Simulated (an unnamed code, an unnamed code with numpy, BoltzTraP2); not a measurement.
# CuAgI2 (invented, CuAu-ordered zincblende type): Seebeck coefficient, 600 K against p-type doping, fitted and tested on a withheld row

System: CuAgI2 (invented, CuAu-ordered zincblende type), 1 Cu, 1 Ag and 2 I in the cell, space group P-4m2. Cell as run: a = 4.440, b = 4.440, c = 6.493 Å, angles 90.0, 90.0, 90.0°, 4 atoms. From the study “Carriers in CuAgI2 (invented, CuAu-ordered zincblende type)”.

Method: DFT PBE, scalar-relativistic, plane waves, PAW (unnamed code). Settings shared by all rows: cutoff 420 eV. Semilocal functionals usually give gaps that are too small, and light masses that are too light along with them. Spin–orbit coupling is left out, which can shift and split bands of the heavier elements. The structure was built on a prototype and is not known to exist; its stability against other structures was not tested.

Boltzmann transport in rigid bands with a constant relaxation time, without phonon drag. Mean of the diagonal.

Results; the value marked ? is withheld:

```
p-type doping (cm⁻³)  Seebeck coefficient, 600 K (μV/K)
            1.000e17                              900.0
            1.000e18                              707.1
            3.000e18                              612.6
            1.000e19                              509.1
            3.000e19                              415.2
            1.000e20                                  ?
            3.000e20                              225.2
            1.000e21                              137.5
```

What Seebeck coefficient, 600 K should the row at p-type doping = 1.000e20 cm⁻³ hold? Fit a suitable law to the other rows.

**Law.** For a non-degenerate semiconductor the Seebeck coefficient moves by (k/e) ln 10 = 198 μV/K for each decade of carriers, a straight line in log10 n. Only rows with |S| over 200 μV/K (a picked bound, near the onset of degeneracy) and past any maximum of |S| are used. In symbols, S = c0 + c1 log10 n, with Seebeck coefficient, 600 K in μV/K.

**Fit.** Least squares on 6 rows: the means are 18.7385 for log10 n and 561.533 for the value; the sums about the means are Sxx = 7.27229 and Sxy = -1415.77. So c1 = Sxy/Sxx = -194.68 and c0 = 561.533 − c1 × 18.7385 = 4209.55.

```
p-type doping (cm⁻³)  log10 n  computed     fit  computed − fit
            1.000e17       17     900.0  899.99            0.01
            1.000e18       18     707.1  705.31            1.79
            3.000e18   18.477     612.6  612.45            0.15
            1.000e19       19     509.1  510.63           -1.53
            3.000e19   19.477     415.2  417.77           -2.57
            3.000e20   20.477     225.2  223.09            2.11
```

The slope is -195 μV/K a decade, 98 % of the non-degenerate 198.

**Prediction.** At p-type doping = 1.000e20 cm⁻³, log10 n = 20, so the law predicts 315.95 μV/K. The computed value is 313.8 μV/K, 2.15 below the prediction (0.7 % of it). The row lies between fitted rows, so this is an interpolation. The miss is 1.3 times the rms residual of the fit, 1.66.

Measured cost of this study's runs, whether or not they are used above (unnamed code, PBE, CuAgI2, 4 atoms, cutoff 420 eV), all on 2 threads of Arm Neoverse V2, shared host:

| run | k-mesh | dense mesh | runs | wall time |
| --- | --- | --- | --- | --- |
| SCF | 4×4×4 | – | 1 | 4.4 s |
| cell relaxation | 4×4×4 | – | 1 | 20 s |
| cell relaxation | 6×6×4 | – | 2 | 18 to 51 s each |
| SCF, dense-mesh levels and bands, from a saved state | 6×6×4 | 14×14×10 | 1 | 60 s |
| SCF and states at listed k-points, from a saved state | 6×6×4 | – | 1 | 38 s |

[Launcher and loader lines and one remark on files are left out of these logs.]

[Logs are printed without paths, hosts, clocks, repeated set-up lines and the standing remarks that a program may print on its own settings, such as how far it seeks lower states.]

[Hosts, paths, dates, database ids (printed as entryN), source tags and the programs' standing remarks are cut or masked in the printed files.]
